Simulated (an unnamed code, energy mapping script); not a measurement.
# MnSe in the zinc-blende structure: energy mapping under LDA+U (5.2 eV), part 2 of 3

How strongly do the moments of MnSe in the zinc-blende structure couple under LDA+U (5.2 eV)? The plan is to run several orders and fit a Heisenberg model.

LDA with U = 5.2 eV on Mn d, ortho-atomic projectors; plane waves, U on orthogonalised atomic orbitals unless named otherwise, collinear spin, no spin–orbit coupling.

So far. Step 4 (Order 1: parallel, cell A of 4 atoms): The run ends ferromagnetic.

## Step 5: Compensated +− start in cell A (4 atoms)

This order reverses 6 of the 12 neighbours at 4.28 Å, 6 of the 6 neighbours at 6.05 Å and 12 of the 24 neighbours at 7.41 Å, counted for an average magnetic atom.

The input, input.yaml:

```yaml
crystal:
  lattice:
    - [0.0, -3.026340228, -3.026340228]
    - [-3.026340228, 0.0, -3.026340228]
    - [3.026340228, 3.026340228, -6.052680456]
  atoms:
    - { symbol: Mn, position: [0.5, 0.5, 0.5], spin: 4.5 }
    - { symbol: Mn, position: [0.0, 0.0, 0.0], spin: -4.5 }
    - { symbol: Se, position: [0.125, 0.125, 0.625] }
    - { symbol: Se, position: [0.625, 0.625, 0.125] }
magnetization:
  spin_polarized: true
kpoints:
  mp_grid: { grid: [7, 7, 7] }
hamiltonian:
  xc: lda
  hubbard:
    sites:
      - { species: Mn, l: d, u_eff: 5.2 }
      - { site: 0, l: d, u_eff: 5.2, starting_ns: [{ spin: up, occupation_matrix: mn1_major }, { spin: down, occupation_matrix: mn1_minor }] }
      - { site: 1, l: d, u_eff: 5.2, starting_ns: [{ spin: up, occupation_matrix: mn1_minor }, { spin: down, occupation_matrix: mn1_major }] }
    projectors: ortho-atomic
    occupation_matrices:
      mn1_major:
        matrix:
          - [0.998, 0.0, 0.0, 0.0, 0.0]
          - [0.0, 0.996, 0.0, 0.0, 0.0]
          - [0.0, 0.0, 0.996, 0.0, 0.0]
          - [0.0, 0.0, 0.0, 0.998, 0.0]
          - [0.0, 0.0, 0.0, 0.0, 0.996]
      mn1_minor:
        matrix:
          - [0.019, 0.0, 0.0, 0.0, 0.0]
          - [0.0, 0.059, 0.0, 0.0, 0.0]
          - [0.0, 0.0, 0.059, 0.0, 0.0]
          - [0.0, 0.0, 0.0, 0.019, 0.0]
          - [0.0, 0.0, 0.0, 0.0, 0.059]
scf:
  occupations: { method: fermi_dirac, width: 0.03 }
output:
  eigenvalues: true
  write_density: true
  write_potential: true
  elf: true
  volumetric_format: npy
```

Run with:

```sh
> dft run input.yaml --threads 4 --pin off --max-ram 8192MiB --backend cpu --events-out ev --progress --plain --runs-dir out
```

Numbers of over 12 decimals in the logs are rounded to 6 here.

The log of the run:

```text
[...]
Crystal: 4 atoms, lattice volume = 110.870 Å³
Basis set: ecut = 420 eV, 2135 PW (Γ)
Bands: 43, of which v1, the nominal top of the filled ones, is band 31 counted from 1 (30 counted from 0)
Symmetry: 6 space group operations
[...]
k-points: 44 of 343 (time reversal used)
[...]
Starting moments: Σ|m| = 9 μB on 2 of 4 sites
Starting magnetic order: antiferromagnet; a translation exchanges its spin sublattices: spin-degenerate at every k-point
[...]
SCF iter   1: F=—  HF=-18449.665523 eV  |F-HF|=—  |Δ(HF+E_count)|=         —  Δρ=6.19e-2 (↑6.19e-2 ↓6.19e-2)  dr2=1.80e1  dr2_m=1.05e-1  M=0.000 μB ∫|m|=9.026 μB  β_m=1.00  ethr=3.10e-3  ⟨swp⟩=6.1  Hψ=7033  notcnv=0
[...]
SCF iter  11: F=-18446.808885 eV  HF=-18446.808885 eV  |F-HF|=4.75e-9  |Δ(HF+E_count)|=   2.08e-7  Δρ=1.02e-6 (↑1.02e-6 ↓1.02e-6)  dr2=9.24e-9  dr2_m=2.40e-11  M=0.000 μB ∫|m|=9.887 μB  ethr=1.61e-10  ⟨swp⟩=8.6  Hψ=6566  notcnv=0
SCF 1 converged in 11 iterations: F = -18446.808885 eV  dr2 = 9.24e-9
[...]
SCF converged after 11 iterations
Magnetization: 0.0000 μB (31.0000 up, 31.0000 down)
Absolute magnetization: 9.8882 μB (∫|ρ↑−ρ↓|, with the PAW one-centre terms)
[...]
Per-site moments (μB) at R_I (Å): [(4.499130, 1.081116), (-4.499130, 1.081116), (0.000559886, 1.081116), (-0.000559886, 1.081116)]
Free energy (F): -18446.808885 eV
[...]
Internal energy: -18446.808885 eV  (E = F + TS)
E sigma→0 (E₀):  -18446.808885 eV
Fermi energy:    6.369931 eV
[...]
--- Specified on-site occupations, and those of the state reported ---
  electrons in the specified blocks: 10.3980 specified, 10.4321 found
[...]
--- Band table (eV; the first three rows and the last of 88) ---
  k-point 0 ↑: bands = [... 27 lower, 4.4526, 5.2322, 5.6402, 5.6402, 7.0308, 8.9015, 9.2626, 9.2626, ... 8 higher]
  k-point 1 ↑: bands = [... 27 lower, 4.4531, 4.9652, 5.6358, 5.6358, 7.3028, 8.9257, 9.2665, 9.2665, ... 8 higher]
  k-point 2 ↑: bands = [... 27 lower, 4.4543, 4.4543, 5.6261, 5.6261, 7.8347, 8.9859, 9.2746, 9.2746, ... 8 higher]
  k-point 43 ↓: bands = [... 27 lower, 3.4233, 3.7588, 4.2834, 4.4472, 8.5540, 8.8582, 9.1391, 9.4085, ... 8 higher]
Occupation matrices written to <dir>
```

Wall time 14 s (4 threads of Arm Neoverse V1, shared host); peak memory 0.6 GiB; 44 s of CPU time.

Spin moment in the sphere by atom:

```tsv
atom	spin moment in the sphere (μB)
Mn1	4.50
Mn2	-4.50
Se3	0.00
Se4	0.00
```

The run ends antiferromagnetic, 18.18 meV a magnetic atom below the parallel order of its cell.

Spin density in the ac plane at fractional y = 0.000, with atoms of Mn within 0.2 Å of it.

Ten even steps from '0' (-7.9 e/Å³) to '9' (0.0 e/Å³), each cell a mean:
```
25899999999985
77999999999998
99999999999999
99999999999999
99999999999999
99999999999999
99999999999999
99999999999999
99999999999999
99999999999999
99999999999999
99999999999999
99999999999999
99999999999999
99999999999999
99999999999999
99999999999999
99999999999999
99999999999999
99999999999999
99999999999999
89999999999998
57999999999975
04899999999972
```
Columns run along a (4.3 Å), rows up along c (7.4 Å). Atoms in or near the plane, at fractional coordinates: Mn at (0.00, 0.00).

ELF in the ac plane at fractional y = 0.000, with atoms of Mn within 0.2 Å of it. It is the smooth field of the valence electrons, not physical close to the nuclei.

Ten even steps from '_' (0.02) to '@' (0.88), each cell a mean:
```
@@%%++::..::======--....++%%
****==......::::::......::++
::::........__________......
::::::::::..__________..::::
######**++--..________::==**
%%@@@@%%##**--________--**##
%%%%%%%%%%##++::____..--**%%
%%%%####%%%%##==..__..--**%%
%%%%****%%%%##++::____::**%%
%%%%####%%%%%%**--____::++##
%%%%@@@@@@%%%%**--..__..--**
##%%%%%%%%%%##++--..____::==
==++**######**==::________..
..::--======--::..__________
____..........______________
____________________________
____________________________
______..........____________
____..::------::....__......
......--==++++==--::........
......--++******++--....::::
==::..::++**##**++--..::==++
%%**::..--********--..::**%%
@@%%==..::==****++--..::**@@
```
Columns run along a (4.3 Å), rows up along c (7.4 Å). Atoms in or near the plane, at fractional coordinates: Mn at (0.00, 0.00).

## Step 6: Run 3 (parallel; cell B, 4 atoms)

The parallel order again, as the reference for this cell.

This run holds the same structure in another cell (c 7.413 → 6.053 Å, α 73.2 → 90.0°, β 73.2 → 90.0°, γ 60.0 → 90.0°).

The input, input.yaml:

```yaml
crystal:
  lattice:
    - [0.0, -3.026340228, -3.026340228]
    - [0.0, 3.026340228, -3.026340228]
    - [6.052680456, 0.0, 0.0]
  atoms:
    - { symbol: Mn, position: [0.5, 0.5, 0.5], spin: 4.5 }
    - { symbol: Mn, position: [0.0, 0.0, 0.0], spin: 4.5 }
    - { symbol: Se, position: [0.0, 0.5, 0.75] }
    - { symbol: Se, position: [0.5, 0.0, 0.25] }
magnetization:
  spin_polarized: true
kpoints:
  mp_grid: { grid: [6, 6, 4] }
hamiltonian:
  xc: lda
  hubbard:
    sites:
      - { species: Mn, l: d, u_eff: 5.2 }
      - { site: 0, l: d, u_eff: 5.2, starting_ns: [{ spin: up, occupation_matrix: mn1_major }, { spin: down, occupation_matrix: mn1_minor }] }
      - { site: 1, l: d, u_eff: 5.2, starting_ns: [{ spin: up, occupation_matrix: mn1_major }, { spin: down, occupation_matrix: mn1_minor }] }
    projectors: ortho-atomic
    occupation_matrices:
      mn1_major:
        matrix:
          - [0.998, 0.0, 0.0, 0.0, 0.0]
          - [0.0, 0.996, 0.0, 0.0, 0.0]
          - [0.0, 0.0, 0.996, 0.0, 0.0]
          - [0.0, 0.0, 0.0, 0.998, 0.0]
          - [0.0, 0.0, 0.0, 0.0, 0.996]
      mn1_minor:
        matrix:
          - [0.019, 0.0, 0.0, 0.0, 0.0]
          - [0.0, 0.059, 0.0, 0.0, 0.0]
          - [0.0, 0.0, 0.059, 0.0, 0.0]
          - [0.0, 0.0, 0.0, 0.019, 0.0]
          - [0.0, 0.0, 0.0, 0.0, 0.059]
scf:
  occupations: { method: fermi_dirac, width: 0.03 }
output:
  eigenvalues: true
```

The log of the run:

```text
[...]
Crystal: 4 atoms, lattice volume = 110.870 Å³
Basis set: ecut = 420 eV, 2173 PW (Γ)
Bands: 43, of which v1, the nominal top of the filled ones, is band 31 counted from 1 (30 counted from 0)
Symmetry: 16 space group operations
[...]
k-points: 30 of 144 (time reversal used)
[...]
Starting moments: Σ|m| = 9 μB on 2 of 4 sites
[...]
k-point 0 ↑: bands = [... 27 lower, 0.2279, 0.3322, 0.4667, 2.2966, 4.0323, 4.0323, 6.0913, 6.0913, ... 8 higher]
  k-point 1 ↑: bands = [... 27 lower, 0.2430, 0.2938, 0.3168, 2.7799, 4.2986, 4.2986, 4.9623, 5.7259, ... 8 higher]
  k-point 2 ↑: bands = [... 27 lower, 0.1695, 0.2798, 0.2798, 3.7789, 3.7789, 4.9678, 4.9678, 4.9678, ... 8 higher]
  k-point 29 ↓: bands = [... 27 lower, 8.2844, 8.9436, 8.9436, 9.3771, 9.3771, 9.4064, 9.4064, 9.8138, ... 8 higher]
Occupation matrices written to <dir>
[key lines of the parts left out:]
SCF converged after 11 iterations
Magnetization: 10.0000 μB (36.0000 up, 26.0000 down)
Free energy (F): -18446.771303 eV
Fermi energy:    6.404254 eV
```

Elapsed: 11 s, on 4 threads; peak memory 0.53 GiB.

The run ends ferromagnetic. For each magnetic atom its energy differs from the parallel run of the first cell by 0.61 meV, an error that one common reference would have brought in.

## Step 7: Compensated +− start in cell B (4 atoms)

This order reverses 8 of the 12 neighbours at 4.28 Å, 0 of the 6 neighbours at 6.05 Å and 16 of the 24 neighbours at 7.41 Å, counted for an average magnetic atom.

input.yaml, as its differences from that of step 6:

```diff
@@ -7,3 +7,3 @@
     - { symbol: Mn, position: [0.5, 0.5, 0.5], spin: 4.5 }
-    - { symbol: Mn, position: [0.0, 0.0, 0.0], spin: 4.5 }
+    - { symbol: Mn, position: [0.0, 0.0, 0.0], spin: -4.5 }
     - { symbol: Se, position: [0.0, 0.5, 0.75] }
@@ -20,3 +20,3 @@
       - { site: 0, l: d, u_eff: 5.2, starting_ns: [{ spin: up, occupation_matrix: mn1_major }, { spin: down, occupation_matrix: mn1_minor }] }
-      - { site: 1, l: d, u_eff: 5.2, starting_ns: [{ spin: up, occupation_matrix: mn1_major }, { spin: down, occupation_matrix: mn1_minor }] }
+      - { site: 1, l: d, u_eff: 5.2, starting_ns: [{ spin: up, occupation_matrix: mn1_minor }, { spin: down, occupation_matrix: mn1_major }] }
     projectors: ortho-atomic
```

The log of the run:

```text
[...]
Crystal: 4 atoms, lattice volume = 110.870 Å³
Basis set: ecut = 420 eV, 2173 PW (Γ)
Bands: 43, of which v1, the nominal top of the filled ones, is band 31 counted from 1 (30 counted from 0)
Symmetry: 8 space group operations
[...]
k-points: 30 of 144 (time reversal used)
[...]
Starting moments: Σ|m| = 9 μB on 2 of 4 sites
[...]
k-point 0 ↑: bands = [... 27 lower, 3.9109, 5.1720, 5.3168, 5.3168, 7.0601, 8.5327, 8.8557, 9.3653, ... 8 higher]
  k-point 1 ↑: bands = [... 27 lower, 4.0030, 4.5225, 5.2122, 5.2122, 7.9115, 8.8549, 8.9704, 9.3649, ... 8 higher]
  k-point 2 ↑: bands = [... 27 lower, 4.1139, 4.1139, 5.0885, 5.0885, 8.7848, 9.1779, 9.3645, 9.4541, ... 8 higher]
  k-point 29 ↓: bands = [... 27 lower, 3.2998, 3.6646, 3.6646, 3.7045, 8.7353, 8.7353, 9.1574, 9.3755, ... 8 higher]
Occupation matrices written to <dir>
[key lines of the parts left out:]
SCF converged after 11 iterations
Magnetization: 0.0000 μB (31.0000 up, 31.0000 down)
Free energy (F): -18446.819586 eV
Fermi energy:    6.207505 eV
```

It took 9.9 s on 4 threads; peak memory 0.55 GiB; 38 s of CPU time.

The run ends antiferromagnetic, 24.14 meV a magnetic atom below the parallel order of its cell.

## Step 8: Order 5: parallel, cell C of 6 atoms

The parallel order again, as the reference for this cell.

The input, input.yaml:

```yaml
crystal:
  lattice:
    - [0.0, 3.026340228, 3.026340228]
    - [-3.026340228, 0.0, -3.026340228]
    - [-6.052680456, -6.052680456, 6.052680456]
  atoms:
    - { symbol: Mn, position: [0.0, 0.0, 0.0], spin: 4.5 }
    - { symbol: Mn, position: [0.333333333, 0.666666667, 0.666666667], spin: 4.5 }
    - { symbol: Mn, position: [0.666666667, 0.333333333, 0.333333333], spin: 4.5 }
    - { symbol: Se, position: [0.333333333, 0.666666667, 0.916666667] }
    - { symbol: Se, position: [0.666666667, 0.333333333, 0.583333333] }
    - { symbol: Se, position: [0.0, 0.0, 0.25] }
magnetization:
  spin_polarized: true
kpoints:
  mp_grid: { grid: [7, 7, 3] }
hamiltonian:
  xc: lda
  hubbard:
    sites:
      - { species: Mn, l: d, u_eff: 5.2 }
      - { site: 0, l: d, u_eff: 5.2, starting_ns: [{ spin: up, occupation_matrix: mn1_major }, { spin: down, occupation_matrix: mn1_minor }] }
      - { site: 1, l: d, u_eff: 5.2, starting_ns: [{ spin: up, occupation_matrix: mn1_major }, { spin: down, occupation_matrix: mn1_minor }] }
      - { site: 2, l: d, u_eff: 5.2, starting_ns: [{ spin: up, occupation_matrix: mn1_major }, { spin: down, occupation_matrix: mn1_minor }] }
    projectors: ortho-atomic
    occupation_matrices:
      mn1_major:
        matrix:
          - [0.998, 0.0, 0.0, 0.0, 0.0]
          - [0.0, 0.996, 0.0, 0.0, 0.0]
          - [0.0, 0.0, 0.996, 0.0, 0.0]
          - [0.0, 0.0, 0.0, 0.998, 0.0]
          - [0.0, 0.0, 0.0, 0.0, 0.996]
      mn1_minor:
        matrix:
          - [0.019, 0.0, 0.0, 0.0, 0.0]
          - [0.0, 0.059, 0.0, 0.0, 0.0]
          - [0.0, 0.0, 0.059, 0.0, 0.0]
          - [0.0, 0.0, 0.0, 0.019, 0.0]
          - [0.0, 0.0, 0.0, 0.0, 0.059]
scf:
  occupations: { method: fermi_dirac, width: 0.03 }
output:
  eigenvalues: true
```

The log of the run:

```text
[...]
Crystal: 6 atoms, lattice volume = 166.305 Å³
Basis set: ecut = 420 eV, 3245 PW (Γ)
Bands: 64, of which v1, the nominal top of the filled ones, is band 47 counted from 1 (46 counted from 0)
Symmetry: 18 space group operations
[...]
k-points: 20 of 147 (time reversal used)
[...]
Starting moments: Σ|m| = 13.5 μB on 3 of 6 sites
[...]
k-point 0 ↑: bands = [... 43 lower, 0.2481, 0.2481, 2.6713, 2.6713, 5.4523, 5.4523, 5.4523, 5.4523, ... 13 higher]
  k-point 1 ↑: bands = [... 43 lower, 0.2759, 0.4029, 1.7735, 3.8538, 5.1110, 5.2849, 5.2849, 5.7226, ... 13 higher]
  k-point 2 ↑: bands = [... 43 lower, 0.2825, 0.3143, 2.7209, 2.7273, 4.5782, 4.8947, 4.9458, 5.0439, ... 13 higher]
  k-point 19 ↓: bands = [... 43 lower, 8.9928, 9.0022, 9.2500, 9.2871, 9.3044, 9.4774, 9.5497, 9.5951, ... 13 higher]
Occupation matrices written to <dir>
[key lines of the parts left out:]
SCF converged after 12 iterations
Magnetization: 15.0000 μB (54.0000 up, 39.0000 down)
Free energy (F): -27670.158489 eV
Fermi energy:    6.403585 eV
```

It took 20 s on 4 threads; peak memory 0.7 GiB; 72 s of CPU time.

The run ends ferromagnetic. For each magnetic atom its energy differs from the parallel run of the first cell by 0.10 meV, an error that one common reference would have brought in.

## Step 9: Run 6 (uncompensated ++−; cell C, 6 atoms)

This order reverses 4 of the 12 neighbours at 4.28 Å, 4 of the 6 neighbours at 6.05 Å and 12 of the 24 neighbours at 7.41 Å, counted for an average magnetic atom.

input.yaml, as its differences from that of step 8:

```diff
@@ -8,3 +8,3 @@
     - { symbol: Mn, position: [0.333333333, 0.666666667, 0.666666667], spin: 4.5 }
-    - { symbol: Mn, position: [0.666666667, 0.333333333, 0.333333333], spin: 4.5 }
+    - { symbol: Mn, position: [0.666666667, 0.333333333, 0.333333333], spin: -4.5 }
     - { symbol: Se, position: [0.333333333, 0.666666667, 0.916666667] }
@@ -23,3 +23,3 @@
       - { site: 1, l: d, u_eff: 5.2, starting_ns: [{ spin: up, occupation_matrix: mn1_major }, { spin: down, occupation_matrix: mn1_minor }] }
-      - { site: 2, l: d, u_eff: 5.2, starting_ns: [{ spin: up, occupation_matrix: mn1_major }, { spin: down, occupation_matrix: mn1_minor }] }
+      - { site: 2, l: d, u_eff: 5.2, starting_ns: [{ spin: up, occupation_matrix: mn1_minor }, { spin: down, occupation_matrix: mn1_major }] }
     projectors: ortho-atomic
```

The log of the run:

```text
[...]
Crystal: 6 atoms, lattice volume = 166.305 Å³
Basis set: ecut = 420 eV, 3245 PW (Γ)
Bands: 64, of which v1, the nominal top of the filled ones, is band 47 counted from 1 (46 counted from 0)
Symmetry: 6 space group operations
[...]
k-points: 20 of 147 (time reversal used)
[...]
Starting moments: Σ|m| = 13.5 μB on 3 of 6 sites
[...]
k-point 0 ↑: bands = [... 43 lower, 4.4645, 5.4301, 5.4301, 5.5453, 5.8524, 5.8524, 6.9090, 8.5164, ... 13 higher]
  k-point 1 ↑: bands = [... 43 lower, 4.4641, 4.9374, 5.4383, 5.4383, 5.8430, 5.8430, 7.5162, 8.3208, ... 13 higher]
  k-point 2 ↑: bands = [... 43 lower, 4.3914, 4.6826, 4.9226, 5.2146, 5.4458, 5.6610, 7.8455, 9.0230, ... 13 higher]
  k-point 19 ↓: bands = [... 43 lower, 4.4546, 8.4168, 8.6295, 8.8689, 9.0307, 9.1671, 9.2925, 9.4017, ... 13 higher]
Occupation matrices written to <dir>
[key lines of the parts left out:]
SCF converged after 11 iterations
Magnetization: 5.0000 μB (49.0000 up, 44.0000 down)
Free energy (F): -27670.195198 eV
Fermi energy:    6.404750 eV
```

It took 20 s on 4 threads; peak memory 0.72 GiB.

The run ends ferrimagnetic, 12.24 meV a magnetic atom below the parallel order of its cell.

## Step 10: Run 7 (parallel; cell D, 6 atoms)

A new cell needs its own zero of energy.

This run holds the same structure in another cell (b 4.280 → 6.053 Å, c 10.484 → 7.413 Å, α 90.0 → 114.1°, β 90.0 → 106.8°, γ 120.0 → 90.0°).

The input, input.yaml:

```yaml
crystal:
  lattice:
    - [0.0, -3.026340228, -3.026340228]
    - [-6.052680456, 0.0, 0.0]
    - [3.026340228, 6.052680456, -3.026340228]
  atoms:
    - { symbol: Mn, position: [0.666666667, 0.666666667, 0.333333333], spin: 4.5 }
    - { symbol: Mn, position: [0.333333333, 0.333333333, 0.666666667], spin: 4.5 }
    - { symbol: Mn, position: [0.0, 0.0, 0.0], spin: 4.5 }
    - { symbol: Se, position: [0.166666667, 0.416666667, 0.333333333] }
    - { symbol: Se, position: [0.833333333, 0.083333333, 0.666666667] }
    - { symbol: Se, position: [0.5, 0.75, 0.0] }
magnetization:
  spin_polarized: true
kpoints:
  mp_grid: { grid: [6, 6, 6] }
hamiltonian:
  xc: lda
  hubbard:
    sites:
      - { species: Mn, l: d, u_eff: 5.2 }
      - { site: 0, l: d, u_eff: 5.2, starting_ns: [{ spin: up, occupation_matrix: mn1_major }, { spin: down, occupation_matrix: mn1_minor }] }
      - { site: 1, l: d, u_eff: 5.2, starting_ns: [{ spin: up, occupation_matrix: mn1_major }, { spin: down, occupation_matrix: mn1_minor }] }
      - { site: 2, l: d, u_eff: 5.2, starting_ns: [{ spin: up, occupation_matrix: mn1_major }, { spin: down, occupation_matrix: mn1_minor }] }
    projectors: ortho-atomic
    occupation_matrices:
      mn1_major:
        matrix:
          - [0.998, 0.0, 0.0, 0.0, 0.0]
          - [0.0, 0.996, 0.0, 0.0, 0.0]
          - [0.0, 0.0, 0.996, 0.0, 0.0]
          - [0.0, 0.0, 0.0, 0.998, 0.0]
          - [0.0, 0.0, 0.0, 0.0, 0.996]
      mn1_minor:
        matrix:
          - [0.019, 0.0, 0.0, 0.0, 0.0]
          - [0.0, 0.059, 0.0, 0.0, 0.0]
          - [0.0, 0.0, 0.059, 0.0, 0.0]
          - [0.0, 0.0, 0.0, 0.019, 0.0]
          - [0.0, 0.0, 0.0, 0.0, 0.059]
scf:
  occupations: { method: fermi_dirac, width: 0.03 }
output:
  eigenvalues: true
```

The log of the run:

```text
[...]
Crystal: 6 atoms, lattice volume = 166.305 Å³
Basis set: ecut = 420 eV, 3253 PW (Γ)
Bands: 64, of which v1, the nominal top of the filled ones, is band 47 counted from 1 (46 counted from 0)
Symmetry: 12 space group operations
[...]
k-points: 46 of 216 (time reversal used)
[...]
Starting moments: Σ|m| = 13.5 μB on 3 of 6 sites
[...]
k-point 0 ↑: bands = [... 43 lower, 0.6780, 0.6780, 2.1861, 2.1861, 3.3516, 3.3516, 4.6756, 4.6756, ... 13 higher]
  k-point 1 ↑: bands = [... 43 lower, 0.4906, 0.6703, 2.2299, 2.4039, 3.4157, 3.6504, 4.3429, 5.0553, ... 13 higher]
  k-point 2 ↑: bands = [... 43 lower, 0.3297, 0.5419, 2.2851, 2.9045, 3.7950, 4.1139, 4.1896, 4.4425, ... 13 higher]
  k-point 45 ↓: bands = [... 43 lower, 9.0754, 9.2129, 9.2390, 9.2517, 9.3432, 9.4435, 9.6275, 9.6914, ... 13 higher]
Occupation matrices written to <dir>
[key lines of the parts left out:]
SCF converged after 12 iterations
Magnetization: 15.0000 μB (54.0000 up, 39.0000 down)
Free energy (F): -27670.158761 eV
Fermi energy:    6.405744 eV
```

Wall time 35 s (4 threads); peak memory 1 GiB.

The run ends ferromagnetic. For each magnetic atom its energy differs from the parallel run of the first cell by 0.01 meV, an error that one common reference would have brought in.

(Continued in part 3 of 3.)

[Logs and program files are shortened in this print: banners, set-up blocks, solver, clock and traceback lines can be left out without a mark of their own.]

[Logs are printed without paths, hosts, clocks, repeated set-up lines and the standing remarks that a program may print on its own settings, such as how far it seeks lower states.]

[Hosts, paths, dates, database ids (printed as entryN), source tags and the programs' standing remarks are cut or masked in the printed files.]

[Where a cell is said to come from a database of computed structures, the database is the Materials Project.]
